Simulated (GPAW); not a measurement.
# 1T-BiSeBr monolayer: work function by functional and basis, part 2 of 3

Aim: the work function of both faces of 1T-BiSeBr monolayer, and its spread over functionals and bases. Where a layer proves gapped, the work function hangs on where the smearing puts the Fermi level, and the band edges take its place.

GPAW 26.7.0; GPAW, PAW setups; layer in a repeated cell with vacuum, relaxation of atoms and in-plane cell (the session's first sound run).

So far, upper work function (eV): step 3 (the slab's potential, PBE, GPAW) 5.37; step 4 (revPBE) 5.26; step 5 (GPAW, PAW setups) 5.71.

## (6) OptPBE vdW: xc = "optPBE-vdW"

Level of this step: GPAW, PAW setups; slab in vacuum (GPAW).

The same geometry under optPBE-vdW, to see how far the functional moves the levels against the vacuum (the van der Waals functionals take revPBE setups).

run.py reads:

```python
import json
import numpy as np
from ase import Atoms
from gpaw import GPAW, PW

slab = Atoms(
    ['Br', 'Bi', 'Se'],
    positions=[
        [2.09169, 1.20764, 9.00000],
        [0.00000, -0.00000, 10.91660],
        [0.00000, 2.41528, 12.46638]],
    cell=[[4.18339, -0.0, 0.0], [-2.09169, 3.62292, 0.0], [0.0, 0.0, 21.4664]],
    pbc=[True, True, False])

slab.calc = GPAW(mode=PW(400), xc='optPBE-vdW', kpts={'size': (9, 9, 1), 'gamma': True},
                 occupations={'name': 'fermi-dirac', 'width': 0.05}, nbands='160%',
                 convergence={'density': 1e-05}, maxiter=200,
                 poissonsolver={'dipolelayer': 'xy'},
                 symmetry={'tolerance': 1e-3}, txt='slab.txt')
result = {}
energy = slab.get_potential_energy()
fermi = slab.calc.get_fermi_level()
v = slab.calc.get_electrostatic_potential().mean((0, 1)) - fermi
n = slab.calc.get_pseudo_density().mean((0, 1))
L = slab.cell[2, 2]
z = np.arange(len(v)) * L / len(v)
low, high = slab.positions[:, 2].min(), slab.positions[:, 2].max()
below, above = np.interp([low - 6.8, high + 6.8], z, v)
slopes = [np.interp(x, z, np.gradient(v, z)) for x in (low - 6.8, high + 6.8)]
eps = np.array([[slab.calc.get_eigenvalues(k, s) for k in range(len(slab.calc.get_ibz_k_points()))]
                for s in range(slab.calc.get_number_of_spins())]) - fermi
top, bottom = eps[eps < 0].max(), eps[eps > 0].min()
dipole = slab.get_dipole_moment()[2]
print(f'energy {energy:.4f} eV, Fermi level {fermi:.4f} eV, dipole {dipole:.5f} e A')
print(f'potential 6.8 A off the faces, from the Fermi level: lower {below:.4f} eV, upper {above:.4f} eV')
print(f'slope of the potential there: lower {slopes[0]:.5f}, upper {slopes[1]:.5f} eV/A')
print(f'nearest levels on the mesh: {top:.4f} and {bottom:.4f} eV')
print('magnetic moment', round(slab.get_magnetic_moment(), 3))
result.update(energy=energy, fermi=fermi, dipole=dipole, below=below, above=above, slopes=slopes, edges=[top, bottom],
              z=z.tolist(), v=v.tolist(), n=n.tolist(), positions=slab.positions.tolist(),
              forces=slab.get_forces(apply_constraint=False).tolist(), moments=slab.get_magnetic_moments().tolist())
json.dump(result, open('result.json', 'w'))
```

The run is started by

```bash
OMP_NUM_THREADS=1 OPENBLAS_NUM_THREADS=1 python run.py
```

What it wrote:

```text
energy -50.4116 eV, Fermi level -2.8837 eV, dipole 0.03122 e A
potential 6.8 A off the faces, from the Fermi level: lower 5.9309 eV, upper 5.5598 eV
slope of the potential there: lower -0.00001, upper 0.00001 eV/A
nearest levels on the mesh: -0.8478 and 0.7415 eV
magnetic moment 0.0
```

Elapsed: 44 s, on 1 thread of Arm Neoverse V1, shared host; peak memory 0.43 GiB.

Numbers from this step:

```yaml
dipole_along_the_normal: 0.03122 e·Å
levels_nearest_the_fermi_level_on_the_mesh: -0.8478, 0.7415 eV from the Fermi level
upper_work_function: 5.560 eV
lower_work_function: 5.931 eV
upper_ionisation_energy: 6.408 eV
```

The highest filled level lies 0.848 eV under the Fermi level, so the ionisation energy from the upper face is 5.560 + 0.848 = 6.408 eV, against 6.207 eV in the base run.

## (7) Self-consistent run: xc = "RPBE"

The same geometry under RPBE, to see how far the functional moves the levels against the vacuum.

Edit run.py of step 6 so:

```diff
@@ -14,3 +14,3 @@
 
-slab.calc = GPAW(mode=PW(400), xc='optPBE-vdW', kpts={'size': (9, 9, 1), 'gamma': True},
+slab.calc = GPAW(mode=PW(400), xc='RPBE', kpts={'size': (9, 9, 1), 'gamma': True},
                  occupations={'name': 'fermi-dirac', 'width': 0.05}, nbands='160%',
```

What it wrote:

```text
energy -10.6323 eV, Fermi level -2.6195 eV, dipole 0.03115 e A
potential 6.8 A off the faces, from the Fermi level: lower 5.6245 eV, upper 5.2542 eV
slope of the potential there: lower -0.00001, upper 0.00001 eV/A
nearest levels on the mesh: -0.8779 and 0.7704 eV
magnetic moment 0.0
```

Elapsed: 28 s, on 1 thread; peak memory 0.23 GiB.

This step gave:

| Item | Value |
| --- | --- |
| dipole along the normal | 0.03115 e·Å |
| levels nearest the Fermi level on the mesh | -0.8779, 0.7704 eV from the Fermi level |
| upper work function | 5.254 eV |
| lower work function | 5.624 eV |
| upper ionisation energy | 6.132 eV |

The highest filled level lies 0.878 eV under the Fermi level, so the ionisation energy from the upper face is 5.254 + 0.878 = 6.132 eV, against 6.207 eV in the base run.

## (8) Self-consistent run: xc = "LDA"

The same geometry under LDA, to see how far the functional moves the levels against the vacuum.

Edit run.py of step 7 so:

```diff
@@ -14,3 +14,3 @@
 
-slab.calc = GPAW(mode=PW(400), xc='RPBE', kpts={'size': (9, 9, 1), 'gamma': True},
+slab.calc = GPAW(mode=PW(400), xc='LDA', kpts={'size': (9, 9, 1), 'gamma': True},
                  occupations={'name': 'fermi-dirac', 'width': 0.05}, nbands='160%',
```

What it wrote:

```text
energy -12.9608 eV, Fermi level -3.0672 eV, dipole 0.03246 e A
potential 6.8 A off the faces, from the Fermi level: lower 6.0507 eV, upper 5.6647 eV
slope of the potential there: lower -0.00001, upper 0.00001 eV/A
nearest levels on the mesh: -0.7640 and 0.6566 eV
magnetic moment 0.0
```

Elapsed: 27 s, on 1 thread; peak memory 0.22 GiB.

This step gave:

| Quantity | Value |
| --- | --- |
| dipole along the normal | 0.03246 e·Å |
| levels nearest the Fermi level on the mesh | -0.7640, 0.6566 eV from the Fermi level |
| upper work function | 5.665 eV |
| lower work function | 6.051 eV |
| upper ionisation energy | 6.429 eV |

The highest filled level lies 0.764 eV under the Fermi level, so the ionisation energy from the upper face is 5.665 + 0.764 = 6.429 eV, against 6.207 eV in the base run.

## (9) Real-space grid: mode = "fd"

A real-space grid is a second complete basis, so it checks the plane-wave result.

Edit run.py of step 8 so:

```diff
@@ -3,3 +3,3 @@
 from ase import Atoms
-from gpaw import GPAW, PW
+from gpaw import GPAW
 
@@ -14,3 +14,3 @@
 
-slab.calc = GPAW(mode=PW(400), xc='LDA', kpts={'size': (9, 9, 1), 'gamma': True},
+slab.calc = GPAW(mode='fd', h=0.18, xc='PBE', kpts={'size': (9, 9, 1), 'gamma': True},
                  occupations={'name': 'fermi-dirac', 'width': 0.05}, nbands='160%',
```

What it wrote:

```text
energy -11.4795 eV, Fermi level -5.5574 eV, dipole 0.03125 e A
potential 6.8 A off the faces, from the Fermi level: lower 5.7436 eV, upper 5.3713 eV
slope of the potential there: lower -0.00000, upper -0.00000 eV/A
nearest levels on the mesh: -0.8336 and 0.7250 eV
magnetic moment 0.0
```

Wall time 99 s (1 thread); peak memory 0.55 GiB.

Numbers from this step:

```
dipole along the normal                    : 0.03125 e·Å
levels nearest the Fermi level on the mesh : -0.8336, 0.7250 eV from the Fermi level
upper work function                        : 5.371 eV
lower work function                        : 5.744 eV
upper ionisation energy                    : 6.205 eV
```

Table of electrostatic potential energy of an electron (without an applied field's), less the Fermi level, planar mean by z:

```
z (Å)  electrostatic potential energy of an electron (without an applied field's), less the Fermi level, planar mean (eV)
    0                                                                                                                5.56
    1                                                                                                                5.74
    2                                                                                                                5.74
    3                                                                                                                5.74
    4                                                                                                                5.74
    5                                                                                                                5.74
    6                                                                                                                5.74
    7                                                                                                                5.68
    8                                                                                                                4.19
    9                                                                                                               -8.63
   10                                                                                                               -1.01
   11                                                                                                               -14.3
   12                                                                                                               -5.64
   13                                                                                                               -1.42
   14                                                                                                                5.00
   15                                                                                                                5.35
   16                                                                                                                5.37
   17                                                                                                                5.37
   18                                                                                                                5.37
   19                                                                                                                5.37
   20                                                                                                                5.37
   21                                                                                                                5.37
```

The highest filled level lies 0.834 eV under the Fermi level, so the ionisation energy from the upper face is 5.371 + 0.834 = 6.205 eV, against 6.207 eV in the base run.

## (10) Atomic orbitals: mode = "lcao"

Atom-centred orbitals end a few angstrom from the surface, which tests how much the density's tail matters.

Edit run.py of step 9 so:

```diff
@@ -14,4 +14,4 @@
 
-slab.calc = GPAW(mode='fd', h=0.18, xc='PBE', kpts={'size': (9, 9, 1), 'gamma': True},
-                 occupations={'name': 'fermi-dirac', 'width': 0.05}, nbands='160%',
+slab.calc = GPAW(mode='lcao', basis='dzp', h=0.18, xc='PBE', kpts={'size': (9, 9, 1), 'gamma': True},
+                 occupations={'name': 'fermi-dirac', 'width': 0.05}, nbands='120%',
                  convergence={'density': 1e-05}, maxiter=200,
```

What it wrote:

```text
energy -9.9269 eV, Fermi level -5.3375 eV, dipole 0.02658 e A
potential 6.8 A off the faces, from the Fermi level: lower 5.4958 eV, upper 5.1792 eV
slope of the potential there: lower -0.00000, upper -0.00000 eV/A
nearest levels on the mesh: -0.8591 and 0.7458 eV
magnetic moment 0.0
```

Wall time 19 s (1 thread); peak memory 0.29 GiB.

Numbers from this step:

| Item | Value |
| --- | --- |
| dipole along the normal | 0.02658 e·Å |
| levels nearest the Fermi level on the mesh | -0.8591, 0.7458 eV from the Fermi level |
| upper work function | 5.179 eV |
| lower work function | 5.496 eV |
| upper ionisation energy | 6.038 eV |

Electrostatic potential energy of an electron (without an applied field's), less the Fermi level, planar mean against z:

```
z (Å)  electrostatic potential energy of an electron (without an applied field's), less the Fermi level, planar mean (eV)
  0.0                                                                                                                5.34
  0.5                                                                                                                5.50
  1.0                                                                                                                5.50
  1.5                                                                                                                5.50
  2.0                                                                                                                5.50
  2.5                                                                                                                5.50
  3.0                                                                                                                5.50
  3.5                                                                                                                5.50
  4.0                                                                                                                5.50
  4.5                                                                                                                5.50
  5.0                                                                                                                5.50
  5.5                                                                                                                5.50
  6.0                                                                                                                5.50
  6.5                                                                                                                5.50
  7.0                                                                                                                5.48
  7.5                                                                                                                5.29
  8.0                                                                                                                4.11
  8.5                                                                                                               -1.16
  9.0                                                                                                               -8.68
  9.5                                                                                                               -2.89
 10.0                                                                                                               -1.19
 10.5                                                                                                               -8.76
 11.0                                                                                                               -14.6
 11.5                                                                                                               -6.66
 12.0                                                                                                               -5.83
 12.5                                                                                                               -11.4
 13.0                                                                                                               -1.49
 13.5                                                                                                                3.68
 14.0                                                                                                                4.91
 14.5                                                                                                                5.15
 15.0                                                                                                                5.18
 15.5                                                                                                                5.18
 16.0                                                                                                                5.18
 16.5                                                                                                                5.18
 17.0                                                                                                                5.18
 17.5                                                                                                                5.18
 18.0                                                                                                                5.18
 18.5                                                                                                                5.18
 19.0                                                                                                                5.18
 19.5                                                                                                                5.18
 20.0                                                                                                                5.18
 20.5                                                                                                                5.18
 21.0                                                                                                                5.18
```

The highest filled level lies 0.859 eV under the Fermi level, so the ionisation energy from the upper face is 5.179 + 0.859 = 6.038 eV, against 6.207 eV in the base run.

(Part 2 of 3 ends here.)

[Logs are printed without paths, hosts, clocks, repeated set-up lines and the standing remarks that a program may print on its own settings, such as how far it seeks lower states.]

[Hosts, paths, dates, database ids (printed as entryN), source tags and the programs' standing remarks are cut or masked in the printed files.]
